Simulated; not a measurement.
# Slab bands of 1T-BiTeI, single

Wanted: the bands of 1T-BiTeI, single, and its levels against the vacuum.

Method: plane-wave DFT, PBE-D3(BJ), built-in PAW, in the first sound run; inputs show where later runs differ.

Most raw output is cut from this account.

## Step 1: Set-up

The cell holds 3 atoms: 1 I, 1 Bi and 1 Te. Cell: a = 4.377 Å, b = 4.377 Å, c = 37.426 Å, α = 90.0°, β = 90.0°, γ = 120.0°. Vacuum lies along c.

## Step 2: Relaxation

The starting cell is a guess, so the in-plane lattice and the atoms are relaxed first, with the slab cut off from its images along the normal.

Input file input.yaml:

```yaml
crystal:
  lattice:
    - [4.37725, 0.0, 0.0]
    - [-2.188625, 3.7908096987, 0.0]
    - [0.0, 0.0, 37.4256481377]
  atoms:
    - { symbol: I, position: [0.6666666667, 0.3333333333, 0.4569059148] }
    - { symbol: Bi, position: [0.0, 0.0, 0.5019301871] }
    - { symbol: Te, position: [0.3333333333, 0.6666666667, 0.5430940852] }
  periodic: [true, true, false]
kpoints:
  mp_grid: { grid: [12, 12, 1] }
hamiltonian:
  xc: pbe
  dispersion: d3bj
scf:
  occupations: { method: fermi_dirac, width: 0.1 }
  convergence: { dr2_threshold: 1.0e-09 }
relax:
  f_tol: 0.01
  max_steps: 60
  cell: {}
output:
  write_potential: true
  write_density: true
  volumetric_format: npy
```

Command:

```console
dft run input.yaml --threads 2 --pin off --max-ram 3072MiB --backend cpu --events-out ev --progress --plain --runs-dir out
```

The job ended after 5.6 min (2 threads of Arm Neoverse N1, shared host; peak memory 0.85 GiB; 9.6 min of CPU time).

Step by step:

| step | energy less that of the first step (eV) | largest force component (eV/Å) | volume (Å³) |
| --- | --- | --- | --- |
| 1 | 0.0000 | 1.8755 | 621.02 |
| 2 | -0.3993 | 0.5875 | 626.58 |
| 3 | -0.4405 | 0.2107 | 623.43 |
| 4 | -0.4495 | 0.0247 | 618.82 |
| 5 | -0.4512 | 0.0277 | 613.98 |
| 6 | -0.4517 | 0.0117 | 610.68 |
| 7 | -0.4517 | 0.0029 | 610.26 |
| 8* | -0.4514 | 0.0029 | 610.26 |

Relaxation steps marked * repeat the geometry before them on a plane-wave basis chosen anew for their cell, so energy and pressure can jump there.

Forces are held to the 6 operations that the run works with; a distortion that breaks them can't arise in this run.

| cell as run | before | after | change |
| --- | --- | --- | --- |
| a (Å) | 4.377 | 4.339 | -0.9 % |
| b (Å) | 4.377 | 4.339 | -0.9 % |

The atoms that moved most (Å, along periodic axes as changes of fractional coordinates times the final cell, across vacuum about the mean position):

| atom | dx | dy | dz | length |
| --- | --- | --- | --- | --- |
| I1 | 0.000 | 0.000 | -0.331 | 0.331 |
| Te3 | 0.000 | 0.000 | 0.262 | 0.262 |
| Bi2 | 0.000 | 0.000 | 0.069 | 0.069 |

The relaxed structure:

```
I Bi Te
1.0
     4.33917    0.00000    0.00000
    -2.16958    3.75783    0.00000
     0.00000    0.00000   37.42565
I Bi Te
1 1 1
Direct
  0.66667 0.33333 0.44807
  0.00000 0.00000 0.50377
  0.33333 0.66667 0.55009
```

The lattice constant a goes from 4.377 to 4.339 Å.

## Step 3: Bands and layer weights

This step: plane-wave DFT, PBE, built-in PAW.

The bands of the relaxed layer, with projections on the atoms.

The cell differs from the one that the last finished run ended in (c 37.426 → 20.818 Å).

Input file input.yaml:

```yaml
crystal:
  lattice:
    - [4.339165517, 0.0, 0.0]
    - [-2.1695827585, 3.7578275689, 0.0]
    - [0.0, 0.0, 20.818479969]
  atoms:
    - { symbol: I, position: [0.6666666667, 0.3333333333, 0.4082910958] }
    - { symbol: Bi, position: [0.0, 0.0, 0.5084334865] }
    - { symbol: Te, position: [0.3333333333, 0.6666666667, 0.5917089042] }
kpoints:
  mp_grid: { grid: [12, 12, 1] }
  band_path:
    path: [[0, 0, 0], [0.5, 0, 0], [0.33333333, 0.33333333, 0], [0, 0, 0]]
    npoints: 24
hamiltonian:
  xc: pbe
scf:
  occupations: { method: fermi_dirac, width: 0.05 }
  convergence: { dr2_threshold: 1.0e-09 }
efield:
  axis: 3
  dipole_correction: true
  ramp_position: 0.97
  ramp_width: 0.06
output:
  fatbands: true
  dos: { projected: true, e_range: [-8, 5] }
  write_potential: true
  write_density: true
  volumetric_format: npy
  elf: true
```

Run time: 1.7 min. Hardware: 2 threads; peak memory 0.78 GiB; 3.1 min of CPU time.

Numbers from this step:

```yaml
dipole_along_the_normal: 0.03329 e·Å
gap_along_the_path: 1.628 eV
smallest_direct_gap_along_the_path: 1.993 eV
step_between_the_vacuum_levels: -0.3695 eV
ionisation_energy_upper_face: 5.543 eV
electron_affinity_upper_face: 3.915 eV
ionisation_energy_lower_face: 5.913 eV
gap_the_smaller_of_path_and_mesh: 1.628 eV
```

The density of states has structure finer than the step of the table below, so its rows give means over 0.25 eV, whole bins alone (the curve runs from -8 to 2.75 eV). Peaks (eV: height): -4.380: 7.02, -2.200: 10.7, -1.970: 8.20, -1.710: 8.75, 1.900: 7.98, 2.170: 9.73, 2.390: 9.45.

Table of density of states by energy, zero at the Fermi level of the run, which the smearing sets inside the gap; means over each step:

| energy (eV) | density of states (states/eV a cell) |
| --- | --- |
| -5.00 | 0 |
| -4.75 | 0.514 |
| -4.50 | 2.77 |
| -4.25 | 1.94 |
| -4.00 | 2.37 |
| -3.75 | 2.47 |
| -3.50 | 3.72 |
| -3.25 | 3.36 |
| -3.00 | 2.72 |
| -2.75 | 1.92 |
| -2.50 | 1.44 |
| -2.25 | 5.19 |
| -2.00 | 4.15 |
| -1.75 | 5.05 |
| -1.50 | 4.93 |
| -1.25 | 3.26 |
| -1.00 | 2.14 |
| -0.75 | 0.0685 |
| -0.50 | 0 |
| -0.25 | 0 |
| 0.00 | 0 |
| 0.25 | 0 |
| 0.50 | 0 |
| 0.75 | 0.0359 |
| 1.00 | 0.396 |
| 1.25 | 1.21 |
| 1.50 | 3.67 |
| 1.75 | 3.79 |
| 2.00 | 3.27 |
| 2.25 | 5.98 |
| 2.50 | 4.69 |

Projected DOS per atom over height of the atomic layer and energy from the Fermi level. Layers: I Bi Te from below.

Ten even steps from '0' (0.00 states/eV) to '9' (2.40 states/eV), each cell a mean:
```
174
295
183
010
000
000
000
102
718
908
715
422
643
332
232
000
000
000
000
000
000
000
```
Columns: height of the atomic layer (Å) from 8.5 to 12.3 (not evenly spaced); rows upwards: energy from the Fermi level (eV) from -7.96 to 2.75.

Electronic bands along the path, in eV, zero at the Fermi level of the run, which the smearing sets inside the gap:

| point | band 21 | band 22 | band 23 | band 24 | band 25 | band 26 | band 27 | band 28 |
| --- | --- | --- | --- | --- | --- | --- | --- | --- |
| Γ | -1.89 | -1.34 | -1.25 | -1.25 | 0.75 | 1.41 | 1.41 | 4.13 |
| halfway | -2.62 | -2.07 | -1.41 | -1.22 | 1.31 | 2.03 | 2.36 | 4.46 |
| M | -3.11 | -2.29 | -1.70 | -1.61 | 1.45 | 2.29 | 2.32 | 3.97 |
| halfway | -3.45 | -2.13 | -2.01 | -1.41 | 1.95 | 2.19 | 2.47 | 4.56 |
| K | -3.92 | -2.14 | -2.01 | -1.47 | 1.93 | 2.41 | 2.80 | 5.94 |
| halfway | -2.70 | -2.05 | -1.78 | -1.01 | 1.58 | 2.07 | 2.37 | 4.67 |
| Γ | -1.89 | -1.34 | -1.25 | -1.25 | 0.75 | 1.41 | 1.41 | 4.13 |

Electrostatic potential energy in the ca plane at fractional y = 0.000, with atoms of Bi within 0.2 Å of it. With pseudopotentials it is smooth inside the atoms' cores, unlike the true potential.

Ten even steps from '0' (-38 eV) to '9' (4 eV), each cell a mean:
```
99999999999999999999986100016899999999999999
99999999999999999999987410147899999999999999
99999999999999999999998765678999999999999999
99999999999999999999999988888889999999999999
99999999999999999988899999998888999999999999
99999999999999999988889999998888999999999999
99999999999999999998899999998888999999999999
99999999999999999999999877788999999999999999
99999999999999999999998632368999999999999999
99999999999999999999986200027899999999999999
99999999999999999999985000005899999999999999
```
Columns run along c (16.0 Å, from fractional 0.07 to 0.84 of the cell; values clipped at the 3rd and 97th percentile), rows up along a (4.3 Å). Atoms in or near the plane, at fractional coordinates: Bi at (0.51, 0.00).

ELF in the ca plane at fractional y = 0.000, with atoms of Bi within 0.2 Å of it. It is the smooth field of the valence electrons, not physical close to the nuclei.

Ten even steps from '0' (0.00) to '9' (0.76), each cell a mean:
```
00000000000000014541135310000000000000000000
00000000000011113565554322110000000000000000
00000000002356542345544555432100000000000000
00000000024789975222345788875310000000000000
00000000136899997411246888987420000000000000
00000000146899998411247888987521000000000000
00000000135899996311246788886410000000000000
00000000013578763234445677653200000000000000
00000000000133322455554443321000000000000000
00000000000000013553344321000000000000000000
00000000000000014632235310000000000000000000
```
Columns run along c (16.0 Å, from fractional 0.17 to 0.93 of the cell), rows up along a (4.3 Å). Atoms in or near the plane, at fractional coordinates: Bi at (0.51, 0.00).

Valence density in the ca plane at fractional y = 0.000, with atoms of Bi within 0.2 Å of it. It is the smooth field of the valence electrons, not physical close to the nuclei.

Ten steps, logarithmic in the rise over the least value, from '0' (0.0 e/Å³) to '9' (7.2 e/Å³), each cell a mean:
```
00000000000000013589985310000000000000000000
00000000000000112467764211000000000000000000
00000000000011122234433221100000000000000000
00000000000122222222222222210000000000000000
00000000000123332111122333210000000000000000
00000000000123332111112333211000000000000000
00000000000122322111122232210000000000000000
00000000000112222223332222110000000000000000
00000000000001112346643211100000000000000000
00000000000000112478875211000000000000000000
00000000000000013589986310000000000000000000
```
Columns run along c (16.0 Å, from fractional 0.17 to 0.93 of the cell), rows up along a (4.3 Å). Atoms in or near the plane, at fractional coordinates: Bi at (0.51, 0.00).

The gap is 1.63 eV, with the valence edge 5.54 eV and the conduction edge 3.92 eV under the upper vacuum level. Spin-orbit coupling is still left out here.

## Step 4: With spin-orbit coupling

This step: plane-wave DFT, PBE, fully relativistic PAW with spin-orbit coupling.

Heavy atoms split their bands by spin-orbit coupling, so the bands are run again with fully relativistic files.

input.yaml, the sections that differ from step 3:

```yaml
hamiltonian:
  xc: pbe
  pseudopotentials: { kind: paw_fr }
magnetization:
  noncollinear: true
  spin_orbit: true
scf:
  occupations: { method: fermi_dirac, width: 0.05 }
  convergence: { dr2_threshold: 1.0e-08 }
output:
  fatbands: true
  write_potential: true
  write_density: true
  volumetric_format: npy
kpoints:
  mp_grid: { grid: [12, 12, 1] }
  band_path:
    path: [[0, 0, 0], [0.5, 0, 0], [0.33333333, 0.33333333, 0], [0, 0, 0]]
    npoints: 14
# crystal, efield: as in step 3
```

The job ended after 7.1 min (2 threads; peak memory 1.6 GiB; 14 min of CPU time).

Numbers from this step:

* dipole along the normal: 0.04211 e·Å
* gap along the path: 0.6621 eV
* smallest direct gap along the path: 0.8332 eV
* step between the vacuum levels: -0.4673 eV
* ionisation energy, upper face: 5.316 eV
* electron affinity, upper face: 4.654 eV
* ionisation energy, lower face: 5.783 eV
* gap, the smaller of path and mesh: 0.6621 eV

The electronic bands at the labelled points (eV, zero at the Fermi level of the run, which the smearing sets inside the gap):

| point | band 45 | band 46 | band 47 | band 48 | band 49 | band 50 | band 51 | band 52 |
| --- | --- | --- | --- | --- | --- | --- | --- | --- |
| Γ | -0.76 | -0.76 | -0.58 | -0.58 | 0.31 | 0.31 | 1.85 | 1.85 |
| halfway | -1.14 | -1.11 | -0.72 | -0.72 | 1.13 | 1.27 | 2.44 | 2.55 |
| M | -1.41 | -1.41 | -1.03 | -1.03 | 1.38 | 1.38 | 2.65 | 2.65 |
| halfway | -1.55 | -1.50 | -1.03 | -1.00 | 1.58 | 1.87 | 2.71 | 2.86 |
| K | -1.72 | -1.63 | -1.07 | -1.06 | 1.70 | 2.08 | 2.58 | 3.10 |
| halfway | -1.36 | -1.30 | -0.66 | -0.64 | 1.27 | 1.53 | 2.56 | 2.74 |
| Γ | -0.76 | -0.76 | -0.58 | -0.58 | 0.31 | 0.31 | 1.85 | 1.85 |

The gap is 0.66 eV, with the valence edge 5.32 eV and the conduction edge 4.65 eV under the upper vacuum level.

## Step 5: Close to the zone centre

A Rashba splitting shows at small k, so a short path out of the zone centre is sampled finely.

Changes to input.yaml since step 4:

```diff
@@ -30,4 +30,2 @@
   mp_grid: { grid: [12, 12, 1] }
-  band_path:
-    path: [[0, 0, 0], [0.5, 0, 0], [0.33333333, 0.33333333, 0], [0, 0, 0]]
-    npoints: 14
+  band_path: { path: [[0, 0, 0], [0.181, 0, 0]], npoints: 30 }
```

The job ended after 5.6 min (2 threads; peak memory 1.6 GiB; 11 min of CPU time).

Numbers from this step:

* gap along the path: 0.6762 eV
* smallest direct gap along the path: 0.8315 eV
* ionisation energy, upper face: 5.338 eV
* electron affinity, upper face: 4.662 eV
* ionisation energy, lower face: 5.806 eV
* gap, the smaller of path and mesh: 0.6762 eV

The electronic bands at the labelled points (eV, zero at the Fermi level of the run, which the smearing sets inside the gap):

| point | band 45 | band 46 | band 47 | band 48 | band 49 | band 50 | band 51 | band 52 |
| --- | --- | --- | --- | --- | --- | --- | --- | --- |
| Γ | -0.76 | -0.76 | -0.58 | -0.58 | 0.31 | 0.31 | 1.85 | 1.85 |
| halfway | -0.90 | -0.89 | -0.53 | -0.43 | 0.49 | 0.71 | 2.02 | 2.11 |
| end | -1.05 | -1.00 | -0.52 | -0.50 | 0.97 | 0.98 | 2.32 | 2.36 |

The levels on this short path go into the next step.

## Step 6: Spin splitting

This step: plane-wave DFT, PBE, fully relativistic PAW with spin-orbit coupling; spin splitting near the zone centre.

Levels that meet at the zone centre are followed outwards; a split that grows in proportion to k gives the Rashba parameter as ΔE/2k.

Numbers from this step:

- largest split over 2k that stays linear in k: 2.315 eV Å

Groups of levels that meet at the zone centre and whose split, tested at two k, grows in proportion to k or stays under 1 meV; groups that fail this test are left out. Spin splitting, by row:

| level at the first point (eV from the Fermi level) | states | split at k = 0.030 1/A (eV) | split over 2k (eV Å) |
| --- | --- | --- | --- |
| -1.712 | 2 | 0.1401 | 2.315 |
| 0.3065 | 2 | 0.101 | 1.669 |
| 1.848 | 2 | 0.0266 | 0.4395 |

## Step 7: The same run with other settings: efield.amplitude = 0.3 and efield.ramp_width = 0.04

This step: plane-wave DFT, PBE, built-in PAW.

A run with a changed input: it repeats the earlier run with efield.amplitude to 0.3 and efield.ramp_width from 0.06 to 0.04; its output block differs too.

Input file input.yaml:

```yaml
crystal:
  lattice:
    - [4.339165517, 0.0, 0.0]
    - [-2.1695827585, 3.7578275689, 0.0]
    - [0.0, 0.0, 20.818479969]
  atoms:
    - { symbol: I, position: [0.6666666667, 0.3333333333, 0.4082910958] }
    - { symbol: Bi, position: [0.0, 0.0, 0.5084334865] }
    - { symbol: Te, position: [0.3333333333, 0.6666666667, 0.5917089042] }
kpoints:
  mp_grid: { grid: [12, 12, 1] }
  band_path:
    path: [[0, 0, 0], [0.5, 0, 0], [0.33333333, 0.33333333, 0], [0, 0, 0]]
    npoints: 24
hamiltonian:
  xc: pbe
scf:
  occupations: { method: fermi_dirac, width: 0.05 }
  convergence: { dr2_threshold: 1.0e-09 }
efield:
  axis: 3
  dipole_correction: true
  ramp_position: 0.97
  ramp_width: 0.04
  amplitude: 0.3
output:
  fatbands: true
  dos: { projected: true, e_range: [-8, 5] }
  write_potential: true
  write_density: true
  volumetric_format: npy
```

Wall time 93 s (2 threads); peak memory 0.77 GiB.

This step gave:

- dipole along the normal: 0.1983 e·Å
- gap along the path: 1.612 eV
- smallest direct gap along the path: 1.978 eV
- gap, the smaller of path and mesh: 1.612 eV

The density of states has structure finer than the step of the table below, so its rows give means over 0.5 eV, whole bins alone (the curve runs from -8 to 2.72 eV). Peaks (eV: height): -2.23: 10.9, -1.97: 8.42, -1.78: 7.90, -1.39: 6.40, 1.90: 6.74, 2.17: 10.0, 2.43: 11.1.

Table of density of states by energy, zero at the Fermi level of the run, which the smearing sets inside the gap; means over each step:

energy (eV), density of states (states/eV a cell) and a bar:
```
     -5.0        0.0 
     -4.5        2.1 ############
     -4.0        2.1 ############
     -3.5        3.3 ###################
     -3.0        2.8 ################
     -2.5        2.1 ############
     -2.0        5.2 ##############################
     -1.5        4.9 ############################
     -1.0        1.7 ##########
     -0.5        0.0 
      0.0        0.0 
      0.5        0.0 
      1.0        0.5 ###
      1.5        3.1 ##################
      2.0        4.3 #########################
```

Projected DOS per atom over height of the atomic layer and energy from the Fermi level. Layers: I Bi Te from below.

Ten even steps from '0' (0.00 states/eV) to '9' (2.34 states/eV), each cell a mean:
```
175
295
183
010
000
000
000
102
718
918
715
422
643
432
232
000
000
000
000
000
000
000
```
Columns: height of the atomic layer (Å) from 8.5 to 12.3 (not evenly spaced); rows upwards: energy from the Fermi level (eV) from -7.96 to 2.75.

Electronic bands along the path, in eV, zero at the Fermi level of the run, which the smearing sets inside the gap:

| point | band 21 | band 22 | band 23 | band 24 | band 25 | band 26 | band 27 | band 28 |
| --- | --- | --- | --- | --- | --- | --- | --- | --- |
| Γ | -1.91 | -1.30 | -1.25 | -1.25 | 0.75 | 1.42 | 1.42 | 3.67 |
| halfway | -2.63 | -2.07 | -1.42 | -1.22 | 1.31 | 2.04 | 2.37 | 4.29 |
| M | -3.11 | -2.30 | -1.69 | -1.63 | 1.45 | 2.30 | 2.34 | 3.97 |
| halfway | -3.45 | -2.15 | -2.02 | -1.42 | 1.96 | 2.20 | 2.48 | 4.56 |
| K | -3.93 | -2.17 | -2.00 | -1.48 | 1.94 | 2.43 | 2.81 | 6.00 |
| halfway | -2.70 | -2.06 | -1.79 | -1.01 | 1.60 | 2.08 | 2.38 | 4.51 |
| Γ | -1.91 | -1.30 | -1.25 | -1.25 | 0.75 | 1.42 | 1.42 | 3.67 |

| quantity | this run | earlier run | difference |
| --- | --- | --- | --- |
| dipole along the normal (e·Å) | 0.1983 | 0.03329 | 0.16 |
| gap along the path (eV) | 1.612 | 1.628 | -0.016 |
| smallest direct gap along the path (eV) | 1.978 | 1.993 | -0.015 |

The applied field differs between the two, so the dipoles differ in any case.

Besides the dipole, what moves beyond 0.01 in its unit (for the dipole 0.5 % and 5e-5 e·Å): gap along the path (-0.0162 eV) and smallest direct gap along the path (-0.0153 eV).

## Step 8: Summary of results

```json
{
 "ionisation energy, upper face, without spin-orbit coupling": "5.54 eV",
 "electron affinity, upper face, without spin-orbit coupling": "3.92 eV",
 "ionisation energy, upper face, with spin-orbit coupling": "5.32 eV",
 "electron affinity, upper face, with spin-orbit coupling": "4.65 eV",
 "gap without spin-orbit coupling": "1.63 eV",
 "gap with spin-orbit coupling": "0.662 eV",
 "largest split over 2k that stays linear in k": "2.31 eV Å"
}
```

What this shows: The slab is too thin to part surface from interior; its gap is 1.63 eV. Spin-orbit coupling changes the gap from 1.63 to 0.66 eV. The strongest linear splitting near the zone centre, 2.31 eV·Å, belongs to the levels at -1.71 eV. Semilocal functionals give gaps that are too small, and confinement in a thin slab widens them. Image-potential states are missing at this level, since the potential falls off too fast in the vacuum.

[Logs are printed without paths, hosts, clocks, repeated set-up lines and the standing remarks that a program may print on its own settings, such as how far it seeks lower states.]

[Hosts, paths, dates, database ids (printed as entryN), source tags and the programs' standing remarks are cut or masked in the printed files.]

[Maps of the electrostatic potential energy from the program leave out the sawtooth potential of an applied field or a dipole correction, so their vacuum need not be flat; planar profiles and work functions include it.]

[The density of states shown here was stored with 400 of the rows of the run's finer table, so its peaks can read low, often by over a quarter, or be missed, and its means over a window can be off by a tenth or more.]
